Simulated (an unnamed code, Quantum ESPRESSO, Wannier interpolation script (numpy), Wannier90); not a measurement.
# Spin Hall response of 1T NiTe2 monolayer, part 2 of 2

Aim: the intrinsic spin Hall conductivity of 1T NiTe2 monolayer and its change with filling.

unnamed code; PBE, plane waves, spinors with spin–orbit coupling; Wannier interpolation.

So far. Step 4 (The state with spin–orbit coupling): The run, held to time reversal, converged; its Fermi energy lies at 1.38 eV on this program's zero. Step 5 (Topological invariants): The Z₂ index is 0: no edge states are protected by time reversal. But these bands overlap the next ones in energy by 0.45 eV, so the system conducts: the index belongs to the lowest 50 bands, and no quantised response follows.

## Step 6: The Wannier set

Level of this step: PBE plane-wave DFT on spinors with spin-orbit coupling, PAW potentials; Wannier functions; PAW set soft_1 (unnamed code).

Hall sums need up to millions of k-points, far too many to solve directly. Wannier functions carry the Hamiltonian from a coarse mesh to any point. States in the frozen window are kept exactly on the mesh, and the wide outer window gives the s and p orbitals states to project on.

Trial orbitals: Ni 4s, Ni 3d, Te 5s and Te 5p (28 spinor functions). The windows are counted from the Fermi energy of the run before: outer to 10.0 eV above it, frozen to 2.6 eV.

input.yaml

```yaml
crystal:
  lattice:
    - [3.8025900795, 0.0, 0.0]
    - [-1.9012950397, 3.293139609, 0.0]
    - [0.0, 0.0, 16.02]
  atoms:
    - { symbol: Ni, position: [0.0, 0.0, 0.5] }
    - { symbol: Te, position: [0.3333333333, 0.6666666667, 0.5841197774] }
    - { symbol: Te, position: [0.6666666667, 0.3333333333, 0.4158802226] }
kpoints:
  mp_grid: { grid: [6, 6, 1] }
scf:
  occupations: { method: fermi_dirac, width: 0.05 }
  n_extra_bands: 8
  max_iter: 120
  lower_state_search: "off"
hamiltonian:
  xc: pbe
  pseudopotentials: { kind: paw_fr, paw: { folder: soft_1 } }
magnetization:
  noncollinear: true
  spin_orbit: true
checkpoint:
  read: ck
output:
  wannier:
    kmesh: [4, 4, 1]
    projections:
      - { species: Ni, l: s, shell: 4 }
      - { species: Ni, l: d, shell: 3 }
      - { species: Te, l: s, shell: 5 }
      - { species: Te, l: p, shell: 5 }
    seedname: w
    disentanglement: { window: [-12.18, 11.38], frozen_window: [-12.18, 3.95] }
```

The run is started by

```sh
$ dft run input.yaml --threads 4 --pin off --max-ram 10240MiB --backend cpu --events-out ev --progress --plain --runs-dir out
```

Numbers of over 12 decimals in the logs are rounded to 6 here.

Log:

```text
[...]
Crystal: 3 atoms, lattice volume = 200.610 Å³
Basis set: ecut = 420 eV, 3929 PW (Γ)
Bands: 58, of which v1, the nominal top of the filled ones, is band 50 counted from 1 (49 counted from 0)
Symmetry: 12 space group operations + 12 with time reversal
[...]
k-points: 7 of 36
Projection manifold: j_resolved (fully-relativistic pseudo-atomic orbitals)
[...]
SCF iter   3: F=-19806.015003 eV  HF=-19806.015003 eV  |F-HF|=1.54e-9  |Δ(HF+E_count)|=   3.53e-9  Δρ=9.93e-7  dr2=1.74e-9  dr2_m=0.00e0 (ungated)  ethr=1.06e-11  |M|=0.00e0 ∫|m|=0.00e0 μB  |m|>n=0.0e0 m-floor=0.0e0 τ_xc=0.0e0  ⟨swp⟩=1.0  Hψ=590  notcnv=0
SCF 1 converged in 3 iterations: F = -19806.015003 eV  dr2 = 1.74e-9
[...]
WARN: eigensolver did not converge (k=0): 4 band(s) unlocked after 20 sweeps at ethr=3.35e-12 eV (storage-precision floor; scheduled 1.00e-12 eV) (lowest unlocked band 54, counted from 0; max residual 1.01e-3 eV among the unlocked bands, 1.01e-3 eV over every band; other slots of this pass that fall short are told together in one closing line; warning suppressed until the next SCF loop or pass starts)
WARN: eigensolver did not converge in 7 slots of this pass, the one above among them; of largest residual over every band (k=1): 4 band(s) unlocked (lowest unlocked band 54, counted from 0; max residual 2.76e-2 eV among the unlocked bands, 2.76e-2 eV over every band); of lowest unlocked band (k=0): band 54
the Wannier pass solved 7 of the 16 points of its mesh, and has the states at the others by symmetry: states obtained by the crystal's operations at points that were solved too leave a residual of 6.76e-13 eV (read by the count's bands and the next), within 1.11e-5 eV
[...]
SCF converged after 3 iterations
Magnetization: |M| = 0.0000 μB,  M = (+0.0000, +0.0000, +0.0000) μB
Absolute magnetization: 0.0000 μB (∫|m|)
  site 0: m = (+0.0000, +0.0000, +0.0000) μB, |m| = 0.0000 μB  (R = 1.06 Å)
  site 1: m = (+0.0000, +0.0000, +0.0000) μB, |m| = 0.0000 μB  (R = 1.06 Å)
  site 2: m = (+0.0000, +0.0000, +0.0000) μB, |m| = 0.0000 μB  (R = 1.06 Å)
Free energy (F): -19806.015003 eV
[...]
Internal energy: -19805.996812 eV  (E = F + TS)
E sigma→0 (E₀):  -19806.005908 eV
Entropy (-TS):   -0.018191 eV (-6.064 meV/atom)
Fermi energy:    1.378200 eV
[...]
--- Band table (eV; the first three rows and the last of 7) ---
  k-point 0: bands = [... 46 lower, 1.4043, 1.4043, 1.9351, 1.9351, 2.5133, 2.5133, 3.0033, 3.0033, ... 4 higher]
  k-point 1: bands = [... 46 lower, 0.7121, 0.7121, 1.1181, 1.1181, 1.6285, 1.6285, 2.7472, 2.7472, ... 4 higher]
  k-point 2: bands = [... 46 lower, -0.2675, -0.2675, 0.1259, 0.1259, 1.7450, 1.7450, 2.6321, 2.6321, ... 4 higher]
  k-point 6: bands = [... 46 lower, -0.4978, -0.4978, -0.4329, -0.4329, 1.5097, 1.5097, 1.6351, 1.6351, ... 4 higher]
```

The job ended after 27 s (4 threads of Intel Xeon Platinum 8259CL at 2.50GHz (Skylake/Cascade Lake), shared host; peak memory 1.2 GiB; 100 s of CPU time).

The run warns that some states missed the solver's threshold; the test on the path below shows whether that reached the model.

The run wrote the overlaps, projections and energies for the next step.

## Step 7: Berry-phase sums

Now the model is summed over the zone. Several meshes show the convergence; the finer ones use the symmetry of the state to skip equivalent points.

A script picks the subspace from the projections, lowers the spread by a short descent, and takes spin and orbital operators from the orthonormalised projections. Pairs of states closer than 0.02 eV are damped in the spin and orbital sums (the key broadening serves the optics alone). Meshes are rounded to multiples of the Wannier mesh, and the results are averaged over the point group, which imposes its zeros and equalities. The tops of the windows are set anew from the energies on the Wannier mesh. The cell holds 16.0 Å along the normal, vacuum included. Logs give S/cm of that cell; tables and results give the sheet's conductance, and components with a current or field along the normal have no meaning.

berry.in

```
seed = w
model = projections
fermi_energy = 1.37823
temperature = 100
threads = 4
electrons = 22
meshes = 48 48 1  104 104 1  160 160 1
reduce_mesh = true
outer_window = -12.18 10.98
frozen_window = -12.18 4.20
subspace_iterations = 15
spread_steps = 150
start = atomic
broadening = 0.05
bands_file = bands.tsv
path = 0 0 0  0.5 -0 0  0.33333333 0.33333333 0  0 0 0
check_window = 1.5
```

The run is started by

```sh
$ python berry.py berry.in
```

Log:

```text
Wannier interpolation of Berry-phase quantities

 bands 80, functions 28, k-points 16 (4 4 1), neighbours 8
 states in the outer window: 48 to 50; frozen: 26 to 26
 subspace: Omega_I = 33.8248 A^2 after 15 iterations; least singular value of the projections 3.20e-01; spread descent 73 steps; share on the trial orbitals 0.9832
 total spread 42.2741 A^2
   n      centre (A)                     spread (A^2)
   1    0.0000    0.0000    8.0100     3.6773
   2    0.0000    0.0000    8.0100     3.6773
   3    0.0000    0.0000    8.0100     0.5301
   4    0.0000    0.0000    8.0100     0.5301
   5    0.0000    0.0000    8.0100     0.5306
   6    0.0000    0.0000    8.0100     0.5306
[...]
sums are averaged over 24 operations of the point group (12 with time reversal)
 Fermi level of the model for 22 electrons at 100 K: 1.3378 eV (-40 meV from the typed one)

 bands on the path within 1.5 eV of the Fermi level: miss against the run's own, r.m.s. 69.5 meV, largest 226 meV (572 levels)
 model ready after 2 s

 anomalous Hall conductivity at the Fermi level (S/cm)
   mesh            T = 0: yz          zx          xy    |  T: yz          zx          xy       seconds   points summed
   48   48    1          0.0         0.0         0.0  |         0.0         0.0         0.0       1.3      2304
  104  104    1          0.0         0.0         0.0  |         0.0         0.0         0.0       1.0      1120
  160  160    1          0.0         0.0         0.0  |         0.0         0.0         0.0       1.6      2464
 mesh 48 48 1: spin Hall z:xy x:yz y:zx      47.7       7.9       8.2; orbital    -480.9     -64.0    -299.7; Nernst   0.000   0.000   0.000
 mesh 104 104 1: spin Hall z:xy x:yz y:zx      56.5       7.3       5.7; orbital    -461.0     -66.5    -292.8; Nernst   0.000   0.000   0.000
 mesh 160 160 1: spin Hall z:xy x:yz y:zx      56.2       7.3       5.8; orbital    -461.0     -66.5    -292.8; Nernst   0.000   0.000   0.000
 largest part removed by the averaging on the shifted mesh 48 48 1 (noise of model and mesh): ahc 0, shc 8, ohc 113

 at the Fermi level, T = 100 K: states below 22.000, density of states 1.847 /eV a cell
[...]
plasma energies xx yy zz (eV):    2.146    2.146    0.000
[...]
spin Hall conductivity ((hbar/e) S/cm); rows current, columns field
   x       -20.7        0.0        0.0
             0.0       20.7        7.3
             0.0       -5.8        0.0
   y         0.0       20.7       -7.3
            20.7        0.0        0.0
             5.8        0.0        0.0
   z         0.0       56.2        0.0
           -56.2        0.0        0.0
             0.0        0.0        0.0
 orbital (atom-centred) Hall conductivity ((hbar/e) S/cm); rows current, columns field
   x       -52.2        0.0        0.0
             0.0       52.2      -66.5
             0.0      292.8        0.0
   y         0.0       52.2       66.5
            52.2        0.0        0.0
          -292.8        0.0        0.0
   z         0.0     -461.0        0.0
           461.0        0.0        0.0
             0.0        0.0        0.0
[...]
done after 6 s
```

It took 6.5 s on 4 threads; peak memory 0.12 GiB.

The model misses the run's bands near the Fermi energy by more than 50 meV r.m.s. or 400 meV, so its sums are not taken as properties.

Numbers from this step:

| Property | Result |
| --- | --- |
| least singular value of the projections | 0.3197 |
| miss along the path near the Fermi energy, r.m.s. | 0.06954 eV |
| miss along the path near the Fermi energy, largest | 0.2256 eV |

## Step 8: What came out

```
Hall conductivities : none obtained
```

In words: No Hall value is taken from this chain: the model missed its limits, as told above.

[Logs and program files are shortened in this print: banners, set-up blocks, solver, clock and traceback lines can be left out without a mark of their own.]

[Logs are printed without paths, hosts, clocks, repeated set-up lines and the standing remarks that a program may print on its own settings, such as how far it seeks lower states.]

[Hosts, paths, dates, database ids (printed as entryN), source tags and the programs' standing remarks are cut or masked in the printed files.]

[Where a cell is said to come from a database of computed structures, the database is the Materials Project.]

[Lattice constants of own cells that a recipe calls measured were typed without a cited source.]

[This study's Quantum ESPRESSO runs used version 7.5.]
